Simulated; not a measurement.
**(BaO)2(NaCl)1 [001] superlattice, started as rocksalt type: phonon inputs changed**

Aim: a phonon run on (BaO)2(NaCl)1 [001] superlattice, started as rocksalt type at the usual settings, then tests of other inputs against it.

Method: DFT PBEsol, scalar-relativistic, plane waves, PAW.

Most raw output is cut from this account.

The structure was built from a prototype and need not be the compound's stable phase.

### 1. Starting point

Symmetry: I4/mmm, No. 139, tetragonal system. The conventional cell has a = 3.831 Å, b = 3.831 Å, c = 18.323 Å, α = 90.00°, β = 90.00°, γ = 90.00°. Nearest to Ba lie 5 O at 2.58 to 2.71 Å and 1 Cl at 3.22 Å. Cl has 4 Na at 2.71 Å and 2 Ba at 3.22 Å nearest. Nearest to Na lie 4 Cl at 2.71 Å. Nearest to O lie 5 Ba at 2.58 to 2.71 Å. Farther neighbours and most contacts between anions are not listed.

### 2. Modes at Γ

The cell comes from relaxations at this level that are not shown. The zone centre is the only wavevector solved here; it holds the modes that light can see, as far as symmetry allows. The response to a homogeneous field gives the Born charges and the dielectric tensor, and its change with displacement the Raman tensors.

Input file input.yaml:

```yaml
crystal:
  lattice:
    - [2.7088263131, 2.7088263131, 0.0]
    - [-2.7088263131, 2.7088263131, 0.0]
    - [2.7088263131, 0.0, 9.1614302761]
  atoms:
    - { symbol: Ba, position: [-0.0093181797, 0.0093181797, 0.0186363593] }
    - { symbol: Ba, position: [0.342651513, 0.657348487, 0.314696974] }
    - { symbol: Cl, position: [0.1666666667, 0.8333333333, 0.6666666667] }
    - { symbol: Na, position: [0.6666666667, 0.3333333333, 0.6666666667] }
    - { symbol: O, position: [0.4832420251, 0.5167579749, 0.0335159497] }
    - { symbol: O, position: [0.8500913082, 0.1499086918, 0.2998173836] }
kpoints:
  mp_grid: { grid: [8, 8, 8] }
hamiltonian:
  xc: pbesol
scf:
  occupations: { method: fixed }
output:
  eigenvalues: true
phonons:
  method: dfpt
  dielectric: true
  rigid_motions: translations
  raman: true
```

The run is started by

```sh
> dft run input.yaml --threads 8 --pin off --max-ram 14336MiB --backend cpu --events-out ev --progress --plain --runs-dir out
```

It took 9.3 min on 8 threads of Arm Neoverse V2, shared host; peak memory 5 GiB; 71 min of CPU time.

This step gave:

| Item | Value |
| --- | --- |
| gap on the k-mesh | 1.939 eV |
| volume per atom | 22.41 Å³ |
| sum-rule residual before enforcement | 2.15e-4 eV/Å² |
| miss of the charge sum rule | 0.006454 e |
| estimated error of the dielectric tensor | 0.01219 |
| estimated error of the Born charges | 0.01206 e |
| point group | 4/mmm |
| highest optical mode at the zone centre (no LO-TO term) | 310.7 cm⁻¹ |
| lowest optical zone-centre mode | -94.92 cm⁻¹ |
| mean high-frequency dielectric constant | 3.607 |
| largest Born charge (third of the trace) | 2.513 e |
| top of the zone-centre spectrum with the field | 378.4 cm⁻¹ |

Without the LO-TO term. Patterns of degenerate modes are one choice out of their space. Modes at Γ, with each element's share of the kinetic energy (negative means imaginary):

| mode | frequency (cm⁻¹) | symmetry | Ba % | Cl % | Na % | O % |
| --- | --- | --- | --- | --- | --- | --- |
| 1 | -94.9 | A2u | 2 | 1 | 88 | 9 |
| 2 | 0.0 | acoustic | 75 | 10 | 6 | 9 |
| 3 | 0.0 | acoustic | 75 | 10 | 6 | 9 |
| 4 | 0.0 | acoustic | 75 | 10 | 6 | 9 |
| 5 | 49.5 | Eu | 17 | 54 | 28 | 0 |
| 6 | 49.5 | Eu | 17 | 54 | 28 | 0 |
| 7 | 75.1 | Eg | 99 | 0 | 0 | 1 |
| 8 | 75.1 | Eg | 99 | 0 | 0 | 1 |
| 9 | 137.6 | A1g | 96 | 0 | 0 | 4 |
| 10 | 144.2 | Eu | 7 | 1 | 0 | 91 |
| 11 | 144.2 | Eu | 7 | 1 | 0 | 91 |
| 12 | 151.1 | Eg | 1 | 0 | 0 | 99 |
| 13 | 151.1 | Eg | 1 | 0 | 0 | 99 |
| 14 | 154.3 | A2u | 14 | 86 | 0 | 0 |
| 15 | 216.4 | Eu | 0 | 35 | 65 | 0 |
| 16 | 216.4 | Eu | 0 | 35 | 65 | 0 |
| 17 | 237.5 | A1g | 4 | 0 | 0 | 96 |
| 18 | 310.7 | A2u | 9 | 4 | 5 | 81 |

Displacements in mode 1 (-94.9 cm⁻¹), the largest set to 1:
```
Ba1  0.00  0.00 -0.04
Ba2  0.00  0.00 -0.04
Cl3  0.00  0.00 -0.08
Na4  0.00  0.00  1.00
O5   0.00  0.00 -0.28
O6   0.00  0.00 -0.28
```

Displacements in mode 6 (49.5 cm⁻¹), the largest set to 1:
```
Ba1 -0.20  0.00  0.00
Ba2 -0.20  0.00  0.00
Cl3  1.00  0.01  0.00
Na4  0.90  0.01  0.00
O5   0.00  0.00  0.00
O6   0.00  0.00  0.00
```

Before it was imposed, the acoustic sum rule was missed by 2.1e-4 eV/Å² and the charge sum rule by 0.0065 e. Small misses are needed for a sound result but don't prove that mesh and cutoff are converged. The lowest optical mode is imaginary, 94.9i cm⁻¹, so the energy falls along it.

### 3. Test: a key typed from memory

The change under test: a key typed from memory. Against the base run the input also has no field response, no Raman tensors and a cap on SCF iterations.

input.yaml, as its differences from that of step 2:

```diff
@@ -18,2 +18,3 @@
   occupations: { method: fixed }
+  max_iter: 80
 output:
@@ -22,4 +23,2 @@
   method: dfpt
-  dielectric: true
-  rigid_motions: translations
-  raman: true
+  eigenvector: [2, 2, 2]
```

Wall time 0.02 s (8 threads); peak memory 0.022 GiB.

The program refused the input before any cycle.

The program's message: “Error: YAML parse error: error: line 24 column 3: unknown field `eigenvector`, expected one of method, supercell, amplitude, qpath, qmesh, interpolated_qmesh, qpoints, eigenvectors, temperatures, dr2_ …”

A key was misspelt on purpose.

### 4. Test: a typed displacement of 0.002 Å

The change under test: a typed displacement of 0.002 Å. A short step drowns in force noise and a long one picks up anharmonic terms. Against the base run the input also has finite displacements, to which this key belongs, in place of linear response, in the unit cell, no field response and no Raman tensors.

input.yaml, as its differences from that of step 3:

```diff
@@ -18,3 +18,2 @@
   occupations: { method: fixed }
-  max_iter: 80
 output:
@@ -22,3 +21,4 @@
 phonons:
-  method: dfpt
-  eigenvector: [2, 2, 2]
+  method: fd
+  supercell: [1, 1, 1]
+  amplitude: 0.002
```

Run time: 40 s. Hardware: 8 threads; peak memory 0.87 GiB; 5.1 min of CPU time.

This step gave:

- sum-rule residual before enforcement: 2.21e-4 eV/Å²
- lowest optical zone-centre mode: -94.94 cm⁻¹

Without the LO-TO term. Patterns of degenerate modes are one choice out of their space. Modes at Γ, with each element's share of the kinetic energy (negative means imaginary):

(Unchanged from step 2.)

With finite displacements and a typed displacement of 0.002 Å in place of linear response, the modes at Γ move by less than 0.1 cm⁻¹.

### 5. Outcome

```yaml
highest_optical_mode_at_the_zone_centre_no_lo_to_term_base: 311 cm⁻¹
lowest_optical_zone_centre_mode_base: -94.9 cm⁻¹
highest_optical_mode_at_the_zone_centre_no_lo_to_term_a_typed_displacement_of_0p002_a: 311 cm⁻¹
lowest_optical_zone_centre_mode_a_typed_displacement_of_0p002_a: -94.9 cm⁻¹
```

With a key typed from memory the run was refused at the start: a misspelt key. With finite displacements and a typed displacement of 0.002 Å in place of linear response, the modes at Γ move by less than 0.1 cm⁻¹. The base run itself has imaginary modes: it ran to its end, but the structure is not a minimum. Spin-orbit coupling is left out, which can matter for the heavy elements here. The starting cell was built on a prototype and not taken from a measurement, so the phase need not exist. These are harmonic frequencies at zero temperature: anharmonic shifts, linewidths and thermal expansion are left out.

[Logs are printed without paths, hosts, clocks, repeated set-up lines and the standing remarks that a program may print on its own settings, such as how far it seeks lower states.]

[Hosts, paths, dates, database ids (printed as entryN), source tags and the programs' standing remarks are cut or masked in the printed files.]
